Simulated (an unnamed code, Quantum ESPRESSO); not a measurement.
# stanene, 1 layer in an electric field, part 2 of 6

How does stanene, 1 layer respond to a gate-like field without added charge?

Quantum ESPRESSO 7.5; plane-wave DFT, PBE, GBRV ultrasoft pseudopotentials; geometry and cross-check by the unnamed code with PAW datasets.

So far: The structure; Geometry from the unnamed code.

## Step 3: SCF with pw.x: no field

The zero-field run is the reference. tefield and dipfield are on already, so that all runs share k-points and boundary.

Level of this step: plane-wave DFT, PBE, GBRV ultrasoft pseudopotentials (Quantum ESPRESSO 7.5).

f0.in reads:

```
&control
  prefix = 'f0'
  outdir = './out'
  pseudo_dir = './pseudo'
  calculation = 'scf'
  tprnfor = .true.
  tefield = .true.
  dipfield = .true.
/
&system
  ibrav = 0
  nat = 2
  ntyp = 1
  ecutwfc = 40
  ecutrho = 200
  occupations = 'smearing'
  smearing = 'fd'
  degauss = 0.004
  edir = 3
  emaxpos = 0.97
  eopreg = 0.04
  eamp = 0.0
/
&electrons
  conv_thr = 1e-09
  mixing_beta = 0.4
  electron_maxstep = 120
  mixing_mode = 'plain'
/
ATOMIC_SPECIES
  Sn  118.7100  sn_pbe_v1.4.uspp.F.UPF
CELL_PARAMETERS angstrom
  4.67743023551428 0.00000000000000 -0.00000000000000
  -2.33871511775714 4.05077340838480 0.00000000000000
  -0.00000000000000 0.00000000000000 17.85000000000000
ATOMIC_POSITIONS crystal
  Sn  0.666666666667 0.333333333333 0.476100566483
  Sn  0.333333333333 0.666666666667 0.523899433517
K_POINTS automatic
  6 6 1 0 0 0
```

Command:

```sh
> OMP_NUM_THREADS=1 mpirun -n 4 pw.x -nk 2 -in f0.in > f0.out
```

The log of the run:

```text
Program PWSCF v.7.5 starts
[citation notice left out]

     Parallel version (MPI & OpenMP), running on       4 processor cores
     Number of MPI processes:                 4
     Threads/MPI process:                     1

     MPI processes distributed on     1 nodes
[...]
Current dimensions of program PWSCF are:
     Max number of different atomic species (ntypx) = 10
     Max number of k-points (npk) =  40000
     Max angular momentum in pseudopotentials (lmaxx) =  4
     Presently no symmetry can be used with electric field

     K-points division:     npool     =       2
     R & G space division:  proc/nbgrp/npool/nimage =       2
     Subspace diagonalization in iterative solution of the eigenvalue problem:
     a serial algorithm will be used

     Parallelization info
     --------------------
     sticks:   dense  smooth     PW     G-vecs:    dense   smooth      PW
     Min         534     428    132                54516    38960    6665
     Max         535     431    133                54535    38965    6670
     Sum        1069     859    265               109051    77925   13335

     Using Slab Decomposition

     bravais-lattice index     =            0
     lattice parameter (alat)  =       8.8391  a.u.
     unit-cell volume          =    2282.3387 (a.u.)^3
     number of atoms/cell      =            2
     number of atomic types    =            1
     number of electrons       =        28.00
     number of Kohn-Sham states=           18
     kinetic-energy cutoff     =      40.0000  Ry
     charge density cutoff     =     200.0000  Ry
     scf convergence threshold =      1.0E-09
     mixing beta               =       0.4000
     number of iterations used =            8  plain     mixing
     Exchange-correlation=  SLA  PW   PBX  PBC
                           (   1   4   3   4   0   0   0)

     celldm(1)=   8.839062  celldm(2)=   0.000000  celldm(3)=   0.000000
     celldm(4)=   0.000000  celldm(5)=   0.000000  celldm(6)=   0.000000

     crystal axes: (cart. coord. in units of alat)
               a(1) = (   1.000000   0.000000  -0.000000 )
               a(2) = (  -0.500000   0.866025   0.000000 )
               a(3) = (  -0.000000   0.000000   3.816198 )

     reciprocal axes: (cart. coord. in units 2 pi/alat)
               b(1) = (  1.000000  0.577350  0.000000 )
               b(2) = ( -0.000000  1.154701 -0.000000 )
               b(3) = (  0.000000  0.000000  0.262041 )

     PseudoPot. # 1 for Sn read from file:
     ./pseudo/sn_pbe_v1.4.uspp.F.UPF
     Pseudo is Ultrasoft + core correction, Zval = 14.0
     Generated by new atomic code, or converted to UPF format
     Using radial grid of  891 points,  6 beta functions with:
                l(1) =   0
                l(2) =   0
                l(3) =   1
                l(4) =   1
                l(5) =   2
                l(6) =   2
     Q(r) pseudized with  8 coefficients,  rinner =    1.350   1.350   1.350
                                                       1.350   1.350

     atomic species   valence    mass     pseudopotential
     Sn               14.00   118.71000     Sn( 1.00)

     No symmetry found

   Cartesian axes

     site n.     atom                  positions (alat units)
         1        Sn     tau(   1) = (   0.5000000   0.2886751   1.8168940  )
         2        Sn     tau(   2) = (  -0.0000000   0.5773503   1.9993040  )

     number of k points=    20  Fermi-Dirac smearing, width (Ry)=  0.0040
                       cart. coord. in units 2pi/alat
        k(    1) = (   0.0000000   0.0000000   0.0000000), wk =   0.0555556
        k(    2) = (   0.0000000   0.1924501   0.0000000), wk =   0.1111111
        k(    3) = (   0.0000000   0.3849002   0.0000000), wk =   0.1111111
        k(    4) = (   0.0000000  -0.5773503   0.0000000), wk =   0.0555556
        k(    5) = (   0.1666667   0.0962250   0.0000000), wk =   0.1111111
        k(    6) = (   0.1666667   0.2886751   0.0000000), wk =   0.1111111
        k(    7) = (   0.1666667   0.4811252   0.0000000), wk =   0.1111111
        k(    8) = (   0.1666667  -0.4811252   0.0000000), wk =   0.1111111
        k(    9) = (   0.1666667  -0.2886751   0.0000000), wk =   0.1111111
        k(   10) = (   0.1666667  -0.0962250   0.0000000), wk =   0.1111111
[...]
k(   20) = (  -0.5000000  -0.8660254   0.0000000), wk =   0.0555556

     Dense  grid:   109051 G-vectors     FFT dimensions: (  40,  40, 160)

     Smooth grid:    77925 G-vectors     FFT dimensions: (  36,  36, 135)

     Initial potential from superposition of free atoms

     starting charge      25.9999, renormalised to      28.0000

     negative rho (up, down):  4.510E-04 0.000E+00

     Adding external electric field

     Computed dipole along edir(3) :
        Dipole                0.0000 Ry au,          0.0000 Debye
        Dipole field          0.0000 Ry au,

        Potential amp.       -0.0000 Ry
        Total length         32.3823 bohr

     Starting wfcs are   18 randomized atomic wfcs

     Self-consistent Calculation

     iteration #  1     ecut=    40.00 Ry     beta= 0.40
     Davidson diagonalization with overlap
     ethr =  1.00E-02,  avg # of iterations =  6.8

     negative rho (up, down):  1.442E-04 0.000E+00

     Adding external electric field

     Computed dipole along edir(3) :
        Dipole               -0.0005 Ry au,         -0.0012 Debye
        Dipole field         -0.0000 Ry au,

        Potential amp.        0.0002 Ry
        Total length         32.3823 bohr

     total energy              =    -318.20194553 Ry
     estimated scf accuracy    <       2.24117487 Ry

     iteration #  2     ecut=    40.00 Ry     beta= 0.40
[...]
negative rho (up, down):  5.319E-05 0.000E+00

[...]
Dipole                0.0002 Ry au,          0.0006 Debye
[...]
total energy              =    -318.31607875 Ry
     estimated scf accuracy    <       0.18738340 Ry

     iteration #  3     ecut=    40.00 Ry     beta= 0.40
[...]
negative rho (up, down):  6.348E-05 0.000E+00

[...]
Dipole               -0.0005 Ry au,         -0.0013 Debye
[...]
total energy              =    -318.40267926 Ry
     estimated scf accuracy    <       0.01674561 Ry

     iteration #  4     ecut=    40.00 Ry     beta= 0.40
[...]
negative rho (up, down):  4.867E-05 0.000E+00

[...]
Dipole                0.0008 Ry au,          0.0020 Debye
[...]
total energy              =    -318.40892396 Ry
     estimated scf accuracy    <       0.00747659 Ry

     iteration #  5     ecut=    40.00 Ry     beta= 0.40
[...]
negative rho (up, down):  5.074E-05 0.000E+00

[...]
Dipole               -0.0021 Ry au,         -0.0053 Debye
[...]
total energy              =    -318.41083376 Ry
     estimated scf accuracy    <       0.00008010 Ry

     iteration #  6     ecut=    40.00 Ry     beta= 0.40
[...]
c_bands:  1 eigenvalues not converged
     c_bands:  1 eigenvalues not converged
     c_bands:  1 eigenvalues not converged
[...]
negative rho (up, down):  4.977E-05 0.000E+00

[...]
Dipole                0.0008 Ry au,          0.0022 Debye
[...]
total energy              =    -318.41084289 Ry
     estimated scf accuracy    <       0.00055319 Ry

     iteration #  7     ecut=    40.00 Ry     beta= 0.40
[...]
negative rho (up, down):  5.294E-05 0.000E+00

[...]
Dipole               -0.0003 Ry au,         -0.0009 Debye
[...]
total energy              =    -318.41083882 Ry
     estimated scf accuracy    <       0.00010318 Ry

     iteration #  8     ecut=    40.00 Ry     beta= 0.40
[...]
negative rho (up, down):  5.798E-05 0.000E+00

[...]
Dipole               -0.0001 Ry au,         -0.0002 Debye
[...]
total energy              =    -318.41084875 Ry
     estimated scf accuracy    <       0.00001292 Ry

     iteration #  9     ecut=    40.00 Ry     beta= 0.40
[...]
negative rho (up, down):  5.996E-05 0.000E+00

[...]
Dipole                0.0000 Ry au,          0.0001 Debye
[...]
total energy              =    -318.41085070 Ry
     estimated scf accuracy    <       0.00000119 Ry

     iteration # 10     ecut=    40.00 Ry     beta= 0.40
[...]
negative rho (up, down):  6.125E-05 0.000E+00

[...]
Dipole                0.0000 Ry au,          0.0001 Debye
[...]
total energy              =    -318.41085121 Ry
     estimated scf accuracy    <       0.00000002 Ry

     iteration # 11     ecut=    40.00 Ry     beta= 0.40
[...]
negative rho (up, down):  6.207E-05 0.000E+00

[...]
Dipole               -0.0000 Ry au,         -0.0000 Debye
[...]
total energy              =    -318.41085121 Ry
     estimated scf accuracy    <       0.00000002 Ry

     iteration # 12     ecut=    40.00 Ry     beta= 0.40
[...]
negative rho (up, down):  6.259E-05 0.000E+00

[...]
Dipole               -0.0000 Ry au,         -0.0000 Debye
[...]
total energy              =    -318.41085121 Ry
     estimated scf accuracy    <       0.00000002 Ry

     iteration # 13     ecut=    40.00 Ry     beta= 0.40
[...]
negative rho (up, down):  6.335E-05 0.000E+00

[...]
Dipole                0.0000 Ry au,          0.0000 Debye
[...]
End of self-consistent calculation

          k = 0.0000 0.0000 0.0000 (  9697 PWs)   bands (ev):

   -23.2237 -23.2237 -23.1441 -23.1441 -23.1286 -23.0633 -22.9153 -22.9153
   -22.8576 -22.8576 -11.0966  -5.0129  -2.1074  -2.1074  -1.6338   0.1818
     1.3804   1.3804

          k = 0.0000 0.1925 0.0000 (  9715 PWs)   bands (ev):

   -23.2332 -23.2323 -23.1600 -23.1288 -23.1082 -23.0431 -22.9425 -22.9416
   -22.8468 -22.8341 -10.8625  -5.4971  -3.3047  -2.5180  -0.3331   0.1561
     1.4424   2.1385

          k = 0.0000 0.3849 0.0000 (  9746 PWs)   bands (ev):

   -23.2425 -23.2366 -23.1854 -23.1049 -23.0961 -22.9966 -22.9773 -22.9714
   -22.8472 -22.8065 -10.1971  -6.9900  -3.2083  -3.0979  -0.7781  -0.0765
     2.1998   3.3355

          k = 0.0000-0.5774 0.0000 (  9748 PWs)   bands (ev):

   -23.2456 -23.2272 -23.2050 -23.0971 -23.0950 -22.9913 -22.9889 -22.9586
   -22.8568 -22.7961  -9.5466  -8.0218  -3.3262  -2.8201  -1.2717  -0.3407
     2.7226   3.6530

          k = 0.1667 0.0962 0.0000 (  9715 PWs)   bands (ev):

   -23.2332 -23.2323 -23.1600 -23.1288 -23.1082 -23.0431 -22.9425 -22.9416
   -22.8468 -22.8341 -10.8625  -5.4971  -3.3047  -2.5180  -0.3331   0.1561
     1.4424   2.1385

          k = 0.1667 0.2887 0.0000 (  9755 PWs)   bands (ev):

   -23.2469 -23.2338 -23.1776 -23.1174 -23.0788 -23.0169 -22.9695 -22.9658
   -22.8572 -22.8022 -10.4071  -6.5228  -3.3663  -3.2429  -0.2611   0.7404
     1.4383   2.6482

[...]
the Fermi energy is    -1.8618 ev

!    total energy              =    -318.41085121 Ry
     estimated scf accuracy    <          4.1E-10 Ry
     smearing contrib. (-TS)   =      -0.00066032 Ry
     internal energy E=F+TS    =    -318.41019090 Ry

     The total energy is F=E-TS. E is the sum of the following terms:
     one-electron contribution =    -761.68639533 Ry
     hartree contribution      =     388.52955109 Ry
     xc contribution           =     -85.86200760 Ry
     ewald contribution        =     140.60866094 Ry
     electric field correction =       0.00000000 Ry

     convergence has been achieved in  13 iterations

     negative rho (up, down):  6.335E-05 0.000E+00

     Forces acting on atoms (cartesian axes, Ry/au):

     atom    1 type  1   force =    -0.00000004   -0.00000035    0.00002087
     atom    2 type  1   force =     0.00000004    0.00000035   -0.00002087

     Total force =     0.000030     Total SCF correction =     0.000087
     SCF correction compared to forces is large: reduce conv_thr to get better values

[...]
=------------------------------------------------------------------------------=
   JOB DONE.
=------------------------------------------------------------------------------=
```

Hardware: 4 MPI ranks of Arm Neoverse V1, shared host.

Read from the output:

| Property | Result |
| --- | --- |
| free energy | -4332.2003 eV |
| energy at zero smearing | -4332.1958 eV |
| Fermi energy | -1.862 eV |
| dipole along the normal | 0 e·Å |
| valence top, on the run's zero | -1.862 eV |
| conduction bottom, on the run's zero | -1.862 eV |
| gap by band count | 1.99e-6 eV |

By band count these two levels touch or overlap: there is no gap, and they are no band edges.

The run needed 13 iterations to bring the estimated error under 1e-09 Ry.

## Step 4: Electrostatic potential

The vacuum level is read from the electrostatic potential (plot_num = 11), averaged over planes.

f0.pot.in reads:

```
&inputpp
  prefix = 'f0'
  outdir = './out'
  filplot = 'f0.pot.dat'
  plot_num = 11
/
```

Command:

```sh
> OMP_NUM_THREADS=1 mpirun -n 4 pp.x -in f0.pot.in > f0.pot.out
```

Numbers from this step:

```
work function of the upper face                                       : 4.259 eV
slope of the potential above                                          : 8.28e-5 eV/Å
upper vacuum line continued to the top atoms, over the Fermi level    : 4.258 eV
work function of the lower face                                       : 4.259 eV
slope of the potential below                                          : -6.80e-5 eV/Å
lower vacuum line continued to the bottom atoms, over the Fermi level : 4.258 eV
```

The vacuum is flat to 0.1 meV/Å, so its level is well defined. Inside the slab the curve depends on the local part of the pseudopotentials; only the vacuum level has a meaning of its own.

(Part 2 of 6 ends here.)

[Logs are printed without paths, hosts, clocks, repeated set-up lines and the standing remarks that a program may print on its own settings, such as how far it seeks lower states.]

[Hosts, paths, dates, database ids (printed as entryN), source tags and the programs' standing remarks are cut or masked in the printed files.]

[Maps of the electrostatic potential energy from the unnamed code leave out the sawtooth potential of an applied field or a dipole correction, so their vacuum need not be flat; planar profiles and work functions include it.]
